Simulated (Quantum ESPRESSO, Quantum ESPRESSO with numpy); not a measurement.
# Band extrema and thermoelectric coefficients of Al3GaAs4 (ordered alloy, x = 0.25, cubic ordering, run in its primitive cell, cell built by hand), part 6 of 6

How do electrons and holes move in Al3GaAs4 (ordered alloy, x = 0.25, cubic ordering, run in its primitive cell, cell built by hand)? Find the band edges, their curvature and the transport coefficients against doping.

Quantum ESPRESSO 7.5; DFT PBEsol, scalar-relativistic, plane waves, GBRV ultrasoft pseudopotentials.

So far, gap on the ground-state mesh (eV): step 2 (a first look on a coarse mesh) 1.08; step 3 (relaxing cell and atoms, occupations fixed, SCF threshold …) 1.05. The relaxed cell has a = 5.674 Å (conventional setting).

The structure was built from a prototype and need not be the compound's stable phase.

## (7) Effective masses

The curvature is taken from levels at small steps around each extremum, in 13 directions and at two step lengths.

Input file bands.in:

```
 &control
  verbosity = 'high'
    calculation='bands',
    prefix='x',
    outdir='./tmp',
    pseudo_dir='./pseudo',
 /
 &system
  nbnd = 38
    ibrav=0,
    nat=8,
    ntyp=3,
    ecutwfc=45.0,
    ecutrho=270.0,
    occupations='fixed',
 /
 &electrons
  diago_full_acc = .true.
  diago_thr_init = 1.0d-9
    conv_thr=1.0d-12,
    mixing_beta=0.7,
    electron_maxstep=100,
 /
ATOMIC_SPECIES
 Ga     69.7230  Ga.upf
 Al     26.9815  Al.upf
 As     74.9216  As.upf
CELL_PARAMETERS angstrom
     5.674285332    0.000000000    0.000000000
     0.000000000    5.674285332    0.000000000
     0.000000000    0.000000000    5.674285332
ATOMIC_POSITIONS crystal
 Ga     0.000000000   0.000000000   0.000000000
 Al     0.000000000   0.500000000   0.500000000
 Al     0.500000000   0.000000000   0.500000000
 Al     0.500000000   0.500000000   0.000000000
 As     0.250257652   0.250257652   0.250257652
 As     0.250257652   0.749742348   0.749742348
 As     0.749742348   0.250257652   0.749742348
 As     0.749742348   0.749742348   0.250257652
K_POINTS crystal
 159
  -0.500000000 -0.500000000 -0.500000000 1
  -0.463876378 -0.500000000 -0.500000000 1
  -0.500000000 -0.463876378 -0.500000000 1
  -0.500000000 -0.500000000 -0.463876378 1
  -0.474456742 -0.474456742 -0.500000000 1
  -0.474456742 -0.525543258 -0.500000000 1
  -0.474456742 -0.500000000 -0.474456742 1
  -0.474456742 -0.500000000 -0.525543258 1
      [... 151 more points cut here ...]
```

Launch:

```console
OMP_NUM_THREADS=1 mpirun -n 4 pw.x -nk 4 -in bands.in > bands.out
```

Log:

```text
[banner, memory and clock lines left out]
Program PWSCF v.7.5

     Atomic positions and unit cell read from directory:
     ./tmp/x.save/

     Message from routine setup:
     using ibrav=0 with symmetry is DISCOURAGED, use correct ibrav instead

     G-vector sticks info

     bravais-lattice index     =            0
     lattice parameter (alat)  =      10.7228  a.u.
     unit-cell volume          =    1232.9064 (a.u.)^3
     number of atoms/cell      =            8
     number of atomic types    =            3
     number of electrons       =        48.00
     number of Kohn-Sham states=           38
     kinetic-energy cutoff     =      45.0000  Ry
     charge density cutoff     =     270.0000  Ry
     Exchange-correlation= SLA  PW   PSX  PSC
                           (   1   4  10   8   0   0   0)

     celldm(1)=  10.722845  celldm(2)=   0.000000  celldm(3)=   0.000000
     celldm(4)=   0.000000  celldm(5)=   0.000000  celldm(6)=   0.000000

     crystal axes: (cart. coord. in units of alat)
               a(1) = (   1.000000   0.000000   0.000000 )
               a(2) = (   0.000000   1.000000   0.000000 )
               a(3) = (   0.000000   0.000000   1.000000 )

     reciprocal axes: (cart. coord. in units 2 pi/alat)
               b(1) = (  1.000000  0.000000  0.000000 )
               b(2) = (  0.000000  1.000000  0.000000 )
               b(3) = (  0.000000  0.000000  1.000000 )

     PseudoPot. # 1 for Ga read from file:
     ./pseudo/Ga.upf
     Pseudo is Ultrasoft + core correction, Zval = 19.0
     Using radial grid of  871 points,  6 beta functions with:
                l(1) =   0
                l(2) =   0
                l(3) =   1
                l(4) =   1
                l(5) =   2
                l(6) =   2
     Q(r) pseudized with  8 coefficients,  rinner =    1.250   1.250   1.250
                                                       1.250   1.250

     PseudoPot. # 2 for Al read from file:
     ./pseudo/Al.upf
     Pseudo is Ultrasoft + core correction, Zval =  3.0
     Using radial grid of  893 points,  3 beta functions with:
                l(1) =   0
                l(2) =   1
                l(3) =   2
     Q(r) pseudized with  8 coefficients,  rinner =    0.900   0.900   0.900
                                                       0.900   0.900

     PseudoPot. # 3 for As read from file:
     ./pseudo/As.upf
     Pseudo is Ultrasoft + core correction, Zval =  5.0
     Using radial grid of  875 points,  6 beta functions with:
                l(1) =   0
                l(2) =   0
                l(3) =   1
                l(4) =   1
                l(5) =   2
                l(6) =   2
     Q(r) pseudized with  8 coefficients,  rinner =    1.300   1.300   1.300
                                                       1.300   1.300

     atomic species   valence    mass     pseudopotential
     Ga               19.00    69.72300     Ga( 1.00)
     Al                3.00    26.98150     Al( 1.00)
     As                5.00    74.92160     As( 1.00)

     24 Sym. Ops. (no inversion) found

   Cartesian axes

     site n.     atom                  positions (alat units)
         1        Ga     tau(   1) = (   0.0000000   0.0000000   0.0000000  )
         2        Al     tau(   2) = (   0.0000000   0.5000000   0.5000000  )
         3        Al     tau(   3) = (   0.5000000   0.0000000   0.5000000  )
         4        Al     tau(   4) = (   0.5000000   0.5000000   0.0000000  )
         5        As     tau(   5) = (   0.2502577   0.2502577   0.2502577  )
         6        As     tau(   6) = (   0.2502577   0.7497423   0.7497423  )
         7        As     tau(   7) = (   0.7497423   0.2502577   0.7497423  )
         8        As     tau(   8) = (   0.7497423   0.7497423   0.2502577  )

   Crystallographic axes

     site n.     atom                  positions (cryst. coord.)
         1        Ga     tau(   1) = (  0.0000000  0.0000000  0.0000000  )
         2        Al     tau(   2) = (  0.0000000  0.5000000  0.5000000  )
         3        Al     tau(   3) = (  0.5000000  0.0000000  0.5000000  )
         4        Al     tau(   4) = (  0.5000000  0.5000000  0.0000000  )
         5        As     tau(   5) = (  0.2502577  0.2502577  0.2502577  )
         6        As     tau(   6) = (  0.2502577  0.7497423  0.7497423  )
         7        As     tau(   7) = (  0.7497423  0.2502577  0.7497423  )
         8        As     tau(   8) = (  0.7497423  0.7497423  0.2502577  )

     number of k points=   159
                       cart. coord. in units 2pi/alat
        k(    1) = (  -0.5000000  -0.5000000  -0.5000000), wk =   0.0125786
        k(    2) = (  -0.4638764  -0.5000000  -0.5000000), wk =   0.0125786
        k(    3) = (  -0.5000000  -0.4638764  -0.5000000), wk =   0.0125786
        k(    4) = (  -0.5000000  -0.5000000  -0.4638764), wk =   0.0125786
        k(    5) = (  -0.4744567  -0.4744567  -0.5000000), wk =   0.0125786
        k(    6) = (  -0.4744567  -0.5255433  -0.5000000), wk =   0.0125786
        [...]

                       cryst. coord.
        k(    1) = (  -0.5000000  -0.5000000  -0.5000000), wk =   0.0125786
        k(    2) = (  -0.4638764  -0.5000000  -0.5000000), wk =   0.0125786
        k(    3) = (  -0.5000000  -0.4638764  -0.5000000), wk =   0.0125786
        k(    4) = (  -0.5000000  -0.5000000  -0.4638764), wk =   0.0125786
        k(    5) = (  -0.4744567  -0.4744567  -0.5000000), wk =   0.0125786
        k(    6) = (  -0.4744567  -0.5255433  -0.5000000), wk =   0.0125786
        [...]

     Dense  grid:    92349 G-vectors     FFT dimensions: (  60,  60,  60)

     Smooth grid:    50301 G-vectors     FFT dimensions: (  45,  45,  45)

     Dynamical RAM for                 wfc:       3.64 MB

     Dynamical RAM for     wfc (w. buffer):       3.64 MB

     Dynamical RAM for           str. fact:       4.23 MB

     Dynamical RAM for           local pot:       0.00 MB

     Dynamical RAM for          nlocal pot:      11.22 MB

     Dynamical RAM for                qrad:       3.96 MB

     Dynamical RAM for          rho,v,vnew:       9.17 MB

     Dynamical RAM for           G-vectors:       5.67 MB

     Dynamical RAM for          h,s,v(r/c):       0.26 MB

     Dynamical RAM for          <psi|beta>:       0.07 MB

     Dynamical RAM for                 psi:       7.29 MB

     Dynamical RAM for                hpsi:       7.29 MB

     Dynamical RAM for                spsi:       7.29 MB

     Dynamical RAM for      wfcinit/wfcrot:       7.32 MB

     Dynamical RAM for           addusdens:      67.99 MB

     The potential is recalculated from file :
     ./tmp/x.save/charge-density

     Starting wfcs are   40 randomized atomic wfcs

     Band Structure Calculation
     Davidson diagonalization with overlap

     Computing kpt #:     1  of    40 on this pool

     Computing kpt #:     2  of    40 on this pool

     Computing kpt #:     3  of    40 on this pool

     Computing kpt #:     4  of    40 on this pool

     Computing kpt #:     5  of    40 on this pool

     Computing kpt #:     6  of    40 on this pool

     Computing kpt #:     7  of    40 on this pool

     Computing kpt #:     8  of    40 on this pool

     Computing kpt #:     9  of    40 on this pool

     Computing kpt #:    10  of    40 on this pool

     Computing kpt #:    11  of    40 on this pool

     Computing kpt #:    12  of    40 on this pool

     Computing kpt #:    13  of    40 on this pool

     Computing kpt #:    14  of    40 on this pool

     Computing kpt #:    15  of    40 on this pool

     Computing kpt #:    16  of    40 on this pool

[...]
Computing kpt #:    33  of    40 on this pool

     Computing kpt #:    34  of    40 on this pool

     Computing kpt #:    35  of    40 on this pool

     Computing kpt #:    36  of    40 on this pool

     Computing kpt #:    37  of    40 on this pool

     Computing kpt #:    38  of    40 on this pool

     Computing kpt #:    39  of    40 on this pool

     Computing kpt #:    40  of    40 on this pool

     ethr =  1.00E-09,  avg # of iterations = 86.8

     End of band structure calculation

          k =-0.5000-0.5000-0.5000 (  6272 PWs)   bands (ev):

   -88.5545 -88.5545 -88.5545  -9.1675  -9.1675  -9.1675  -9.0850  -9.0850
    -5.4472  -5.2299  -5.2299  -5.2299  -1.0123  -0.4048  -0.4048  -0.4048
     4.3471   4.3471   4.3471   4.3893   4.3893   4.4303   4.4303   4.4303
     6.3291   7.2819   7.2819   7.2819   9.8166   9.8166   9.8166   9.8373
     9.8373   9.8373  10.1039  10.1039  12.7936  12.9078

          k =-0.4639-0.5000-0.5000 (  6228 PWs)   bands (ev):

   -88.5544 -88.5544 -88.5543  -9.1674  -9.1674  -9.1674  -9.0850  -9.0850
    -5.4484  -5.2311  -5.2311  -5.2311  -1.0036  -0.3960  -0.3957  -0.3957
     4.3216   4.3216   4.3458   4.3570   4.3876   4.3888   4.4239   4.4239
     6.3720   7.3111   7.3111   7.3129   9.8115   9.8115   9.8265   9.8285
     9.8457   9.8457  10.0960  10.1127  12.8137  12.9265

          k =-0.5000-0.4639-0.5000 (  6228 PWs)   bands (ev):

   -88.5544 -88.5544 -88.5543  -9.1674  -9.1674  -9.1674  -9.0850  -9.0850
    -5.4484  -5.2311  -5.2311  -5.2311  -1.0036  -0.3960  -0.3957  -0.3957
     4.3216   4.3216   4.3458   4.3570   4.3876   4.3888   4.4239   4.4239
     6.3720   7.3111   7.3111   7.3129   9.8115   9.8115   9.8265   9.8285
     9.8457   9.8457  10.0960  10.1127  12.8137  12.9265

          k =-0.5000-0.5000-0.4639 (  6228 PWs)   bands (ev):

   -88.5544 -88.5544 -88.5543  -9.1674  -9.1674  -9.1674  -9.0850  -9.0850
    -5.4484  -5.2311  -5.2311  -5.2311  -1.0036  -0.3960  -0.3957  -0.3957
     4.3216   4.3216   4.3458   4.3570   4.3876   4.3888   4.4239   4.4239
     6.3720   7.3111   7.3111   7.3129   9.8115   9.8115   9.8265   9.8285
     9.8457   9.8457  10.0960  10.1127  12.8137  12.9265

     [... levels at further points cut ...]
          k = 0.0156-0.0156-0.0156 (  6304 PWs)   bands (ev):

   -88.5546 -88.5546 -88.5546  -9.1630  -9.1630  -9.1630  -9.0867  -9.0867
    -6.7846  -4.6957  -4.6951  -4.6951  -0.9912  -0.2240  -0.2240   2.9713
     2.9784   2.9784   2.9926   2.9926   2.9987   5.2333   5.2768   5.2768
     6.5189   6.6531   6.6531   6.6630   7.2215   7.5729   7.5729   9.3898
     9.3935   9.3935  13.6057  14.4814  14.4814  15.3850

     XML data file, pseudopotentials, collected wavefunctions
```

Wall time 3.7 min (4 MPI ranks of Arm Neoverse V1, shared host); peak memory 0.14 GiB; 15 min of CPU time.

Numbers from this step:

```
gap                             : 1.049 eV
least direct gap at the extrema : 1.219 eV
```

Principal masses from central differences at 0.008 and 0.03 1/Å; none where several bands meet, where no mass tensor could be fitted or where the gap at the point is too small for a parabola; 0.04 and 0.08 1/Å away from Γ, extrapolated to zero step, since the plane-wave count jumps with k. Band extrema:

```csv
band,point,k1,k2,k3,valleys in the zone,degeneracy,E - E_VBM (eV),direct gap there (eV),m1 (m_e),m2 (m_e),m3 (m_e),DOS mass of one valley (m_e),conductivity mass (m_e),non-parabolicity (1/eV)
conduction,R,-0.5,-0.5,-0.5,1,1,1.049,1.899,0.139,0.139,0.139,0.139,0.139,-
conduction,Γ,0,0,0,1,1,1.219,1.219,0.158,0.158,0.158,0.158,0.158,-
valence,Γ,0,0,0,1,3,0,1.219,-,-,-,-,-,-
```

Cartesian directions of the cell. Directional masses, by row:

```csv
band,point,branch from the edge,offset from the edge (eV),m along 100 (m_e),m along 010 (m_e),m along 001 (m_e),m along 110 (m_e),m along 101 (m_e),m along 011 (m_e),m along 111 (m_e)
conduction,R,1,0,0.139,0.139,0.139,0.14,0.14,0.14,0.139
conduction,Γ,1,0,0.158,0.158,0.158,0.158,0.158,0.158,0.158
valence,Γ,1,0,0.455,0.455,0.455,4.96,4.96,4.96,1.15
valence,Γ,2,0,0.455,0.455,0.455,0.454,0.454,0.454,1.15
valence,Γ,3,0,0.089,0.089,0.089,0.0756,0.0756,0.0756,0.0719
```

Band alignment, in eV, zero at the valence-band maximum:

```csv
,energy (eV)
conduction R,1.05
conduction Γ,1.22
valence Γ,0.00
valence Γ,0.00
valence Γ,0.00
```

The refined gap is 1.049 eV, within a few meV of the value on the ground-state mesh. The valence top is threefold here, which spin–orbit coupling would split.

## (8) Boltzmann transport at constant relaxation time

Boltzmann transport with one relaxation time: doping only moves the chemical potential, and τ drops out of the Seebeck and Hall coefficients.

This step: DFT PBEsol, scalar-relativistic, plane waves, GBRV ultrasoft pseudopotentials (Quantum ESPRESSO with numpy post-processing).

Numbers from this step:

```
hole density-of-states mass at 300 K     : 1.5 m_e, all valleys
electron density-of-states mass at 300 K : 0.143 m_e, all valleys; rough where light
gap used                                 : 1.049 eV
```

Rigid bands, constant relaxation time; rows that the mesh does not resolve are left out; x, y and z agree. Transport, by row, the first 40 of 47 rows:

```csv
T (K),"doping (cm^-3, + holes)",mu - E_VBM (eV),S x (uV/K),sigma/tau x (1/(Ω m s)),kappa_e/tau x (W/(m K s)),S² sigma/tau x (W/(m K² s)),"R_H, B along z (cm³/C)",Lorenz number (1e-8 V²/K²),conductivity mass (m_e),minority/majority carriers,mean S with tau ~ 1/DOS (uV/K)
300,-1.00e21,1.619,-35.3,6.21e19,4.56e14,7.73e10,-0.00665,2.45,0.454,2.90e-29,-13.4
300,-3.00e20,1.45,-52.1,2.29e19,1.71e14,6.22e10,-0.0232,2.49,0.369,6.60e-26,-0.3
300,-1.00e20,1.338,-57.3,9.92e18,7.64e13,3.26e10,-0.0681,2.57,0.284,1.50e-23,8.2
300,-3.00e19,1.235,-73.6,4.05e18,3.08e13,2.19e10,-0.217,2.53,0.209,2.80e-21,9.6
300,-1.00e19,1.153,-97.9,1.64e18,1.16e13,1.57e10,-0.632,2.37,0.172,2.00e-19,-47.3
300,-1.00e18,1.048,-247.8,1.84e17,1.09e12,1.13e10,-6.28,1.97,0.154,1.20e-16,-199.3
300,-1.00e17,0.9826,-440,1.86e16,1.07e11,3.60e9,-62.8,1.91,0.151,1.40e-14,-389.5
300,1.00e17,0.1586,768.2,5.86e15,3.09e10,3.46e9,67.1,1.76,0.481,1.50e-14,703.9
300,1.00e18,0.0989,569.9,5.86e16,3.09e11,1.90e10,6.7,1.76,0.481,1.50e-16,506.1
300,3.00e18,0.0703,475.5,1.76e17,9.28e11,3.97e10,2.23,1.76,0.482,1.60e-17,412.7
300,1.00e19,0.0382,372.7,5.83e17,3.10e12,8.10e10,0.664,1.77,0.483,1.40e-18,313.2
300,3.00e19,0.0072,280.4,1.74e18,9.35e12,1.37e11,0.217,1.79,0.487,1.40e-19,228.6
300,1.00e20,-0.0332,183.5,5.68e18,3.24e13,1.91e11,0.0622,1.9,0.496,8.90e-21,145.1
300,3.00e20,-0.0881,108.8,1.65e19,1.06e14,1.95e11,0.0191,2.13,0.512,3.50e-22,75.7
300,1.00e21,-0.199,52.6,5.31e19,3.61e14,1.47e11,0.00538,2.27,0.531,1.40e-24,39.4
600,-1.00e21,1.609,-69.8,6.21e19,9.02e14,3.02e11,-0.00651,2.42,0.454,4.70e-15,-25.1
600,-3.00e20,1.43,-99.4,2.24e19,3.44e14,2.21e11,-0.0233,2.56,0.378,5.00e-13,1.6
600,-1.00e20,1.309,-120.3,9.34e18,1.54e14,1.35e11,-0.0705,2.75,0.302,1.60e-11,5.7
600,-3.00e19,1.198,-152.2,3.58e18,5.92e13,8.29e10,-0.23,2.76,0.236,4.50e-10,-33.2
600,-1.00e19,1.111,-202.3,1.38e18,2.20e13,5.66e10,-0.676,2.65,0.204,7.20e-9,-102.8
600,-3.00e18,1.033,-284,4.46e17,6.77e12,3.60e10,-2.22,2.53,0.19,1.10e-7,-194.2
600,-1.00e18,0.9707,-371.6,1.52e17,2.26e12,2.10e10,-6.65,2.48,0.185,1.10e-6,-284.4
600,-1.00e17,0.849,-566.6,1.54e16,2.28e11,4.94e9,-66.4,2.47,0.183,1.10e-4,-480.6
600,1.00e17,0.38,855.9,5.54e15,6.50e10,4.06e9,59.1,1.96,0.509,1.20e-4,786.2
600,1.00e18,0.2609,658.3,5.53e16,5.99e11,2.40e10,5.92,1.8,0.509,1.20e-6,609.2
600,3.00e18,0.2039,563.7,1.66e17,1.79e12,5.27e10,1.97,1.8,0.509,1.30e-7,514.9
600,1.00e19,0.1409,460.3,5.53e17,5.99e12,1.17e11,0.59,1.81,0.51,1.10e-8,411.9
600,3.00e19,0.0822,366.5,1.66e18,1.81e13,2.22e11,0.196,1.82,0.511,1.20e-9,319.2
600,1.00e20,0.013,265.8,5.48e18,6.10e13,3.87e11,0.0577,1.86,0.514,9.60e-11,221.4
600,3.00e20,-0.0632,179.4,1.62e19,1.89e14,5.22e11,0.0186,1.94,0.522,7.30e-12,140.1
600,1.00e21,-0.1893,99.6,5.22e19,6.73e14,5.18e11,0.00518,2.15,0.54,1.90e-13,69.4
900,-1.00e21,1.593,-101.3,6.18e19,1.33e15,6.34e11,-0.00637,2.4,0.456,3.60e-10,-31.1
900,-3.00e20,1.399,-143.1,2.17e19,5.07e14,4.44e11,-0.0233,2.6,0.39,1.50e-8,-7.3
900,-1.00e20,1.264,-180.9,8.61e18,2.19e14,2.82e11,-0.0723,2.83,0.327,2.50e-7,-23.3
900,-3.00e19,1.138,-234.6,3.05e18,8.13e13,1.68e11,-0.243,2.96,0.277,4.30e-6,-85.5
900,-1.00e19,1.038,-302.9,1.11e18,2.98e13,1.02e11,-0.728,2.98,0.253,4.70e-5,-164.3
900,-3.00e18,0.9372,-394.1,3.48e17,9.51e12,5.41e10,-2.42,3.04,0.243,5.70e-4,-261.2
900,-1.00e18,0.8502,-481,1.18e17,3.84e12,2.74e10,-7.17,3.6,0.239,0.0052,-353.2
900,-1.00e17,0.6955,-469.3,1.84e16,4.95e12,4.06e9,-39.4,29.8,-,0.28,-515.7
900,1.00e17,0.5963,255.4,1.20e16,7.14e12,7.83e8,-11.8,66.1,-,0.28,-542.7
```

Mean of the diagonal. Table of Seebeck coefficient by p-type doping:

```csv
p-type doping (cm^-3),300 K (μV/K),600 K (μV/K),900 K (μV/K)
1.0e17,768,856,255
1.0e18,570,658,692
3.0e18,476,564,615
1.0e19,373,460,513
3.0e19,280,366,419
1.0e20,184,266,317
3.0e20,109,179,228
1.0e21,52.6,99.6,140
```

The density of states has structure finer than the step of the table below, so its rows give means over 0.1 eV, whole bins alone (the curve runs from -1.5 to 2.54 eV). Peaks (eV: height): -0.90: 8.25.

Density of states against energy, zero at the valence-band maximum; means over each step:

```csv
energy (eV),density of states (states/eV/cell)
-1.4,5.26
-1.3,5.93
-1.2,5.77
-1.1,5.94
-1.0,5.70
-0.9,6.44
-0.8,3.72
-0.7,3.00
-0.6,2.58
-0.5,2.50
-0.4,2.30
-0.3,1.72
-0.2,1.40
-0.1,0.937
0.0,0.199
0.1,0
0.2,0
0.3,0
0.4,0
0.5,0
0.6,0
0.7,0
0.8,0
0.9,0
1.0,2.5e-4
1.1,0.0148
1.2,0.0420
1.3,0.129
1.4,0.331
1.5,0.647
1.6,0.954
1.7,1.26
1.8,1.52
1.9,1.79
2.0,2.21
2.1,2.66
2.2,3.04
2.3,3.43
2.4,3.85
```

The hot, lightly doped rows show conduction by both carriers. Its onset is set by the gap, which a semilocal level does not get right.

Settings: bands on 10×10×10 points, 416 star functions (5 a point), sums on 70×70×70; no shift of the gap.

The thermal density-of-states mass of electrons, 0.14 mₑ, agrees with 0.14 mₑ from the curvature and the valley count.

## (9) What came out

| Item | Value |
| --- | --- |
| gap | 1.049 eV, indirect |
| valence-band maximum | Γ |
| conduction-band minimum | R |
| electron masses (mₑ) | 0.139, 0.139, 0.139 |
| hole masses along [100], from the top branch down (mₑ) | 0.455, 0.455, 0.089 |
| hole masses along [111], from the top branch down (mₑ) | 1.15, 1.15, 0.0719 |
| Seebeck coefficient at 300 K, n-type 1e19 cm⁻³ (x, y, z) | -98, -98, -98 µV/K |
| Seebeck coefficient at 300 K, p-type 1e19 cm⁻³ (x, y, z) | 373, 373, 373 µV/K |

In words: Al3GaAs4 (ordered alloy, x = 0.25, cubic ordering, run in its primitive cell, cell built by hand) has an indirect gap of 1.05 eV at this level, from Γ to R, with conductivity masses of 0.14 mₑ (from the curvature) for electrons and 0.48 mₑ (thermal average) for holes. The conduction valley is nearly isotropic. A second conduction valley lies only 0.170 eV higher and fills at high doping or temperature. The valence top is 3-fold degenerate, so holes have several branches whose masses depend on direction. Spin–orbit coupling, left out here, would split a branch off, which lowers the hole density of states and the p-type Seebeck coefficient. At 1e20 cm⁻³ and 300 K the power factor over τ is larger for holes, by a factor of 5.9; equal relaxation times are assumed, which favours heavy bands. At low doping and high temperature, carriers excited across this gap cut the Seebeck coefficient and raise the Lorenz number. Between 1e17 and 1e18 cm⁻³ the Seebeck coefficient of holes falls by 198 µV/K, the (k/e) ln 10 = 198 µV/K a decade of a non-degenerate gas. Semilocal functionals usually give gaps that are too small, and light masses that are too light along with them. Spin–orbit coupling is left out, which can shift and split bands of the heavier elements. One small ordered cell stands for the alloy; a random alloy has other splittings and another bowing.

[Launcher and loader lines and one remark on files are left out of these logs.]

[Logs are printed without paths, hosts, clocks, repeated set-up lines and the standing remarks that a program may print on its own settings, such as how far it seeks lower states.]

[Hosts, paths, dates, database ids (printed as entryN), source tags and the programs' standing remarks are cut or masked in the printed files.]
